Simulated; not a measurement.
# 1T-SnSe2 3 layers, AA: gap against applied field, fitted and tested on a withheld row

System: 1T-SnSe2 3 layers, AA, 6 Se and 3 Sn in the cell. Cell as run: a = 3.835, b = 3.835, c = 33.197 Å, angles 90.0, 90.0, 120.0°, 9 atoms. From the study “3-layer 1T-SnSe2 (AA) in a perpendicular field”.

Method: plane-wave DFT, PBE-D3(BJ), built-in PAW; response to a field along the normal, atoms held. The program's warnings: xc potential rough in thin density. Semilocal functionals give gaps that are too small, and excitons are not included. Spin-orbit coupling is left out, which matters for the bands of elements this heavy.

The smaller of the gaps on the path and on the k-mesh, counted as 0 under 0.03 eV.

Computed values, one withheld:

```
applied field (V/Å)  gap (eV)
               -0.1    0.6247
                  0         ?
                0.1    0.6247
                0.2    0.5858
                0.3    0.5142
```

Fit the rows given and predict the gap at applied field = 0 V/Å.

**Law.** A field shifts band edges to first order where they sit on different layers and to second order through mixing, so the gap is fitted as a parabola in the field. In symbols, E_g = c0 + c1 F + c2 F², with gap in eV.

**Fit.** Least squares on 4 rows gives c0 = 0.639205, c1 = 0.0064591 and c2 = -1.40432.

| applied field (V/Å) | computed | fit | computed − fit |
| --- | --- | --- | --- |
| -0.1 | 0.6247 | 0.62452 | 0.00018 |
| 0.1 | 0.6247 | 0.62581 | -0.00111 |
| 0.2 | 0.5858 | 0.58432 | 0.00148 |
| 0.3 | 0.5142 | 0.51475 | -0.00055 |

The linear term is 0.00646 eV per V/Å and the quadratic one -1.4 eV per (V/Å)².

**Prediction.** At applied field = 0 V/Å the law predicts 0.63921 eV. The computed value is 0.6420 eV, 0.00279 above the prediction (0.4 % of it). The row lies between fitted rows, so this is an interpolation.

Measured cost of this study's runs, whether or not they are used above (PBE-D3(BJ), SnSe2, 9 atoms, k-mesh 12×12×1, cutoff 420 eV), all on 4 threads of Intel Xeon at 2.50GHz (Skylake/Cascade Lake), shared host:

| run | runs | wall time |
| --- | --- | --- |
| SCF, bands and DOS | 1 | 73 s |
| SCF and bands | 4 | 73 to 84 s each |

[Logs are printed without paths, hosts, clocks, repeated set-up lines and the standing remarks that a program may print on its own settings, such as how far it seeks lower states.]

[Hosts, paths, dates, database ids (printed as entryN), source tags and the programs' standing remarks are cut or masked in the printed files.]

[Maps of the electrostatic potential energy from the program leave out the sawtooth potential of an applied field or a dipole correction, so their vacuum need not be flat; planar profiles and work functions include it.]
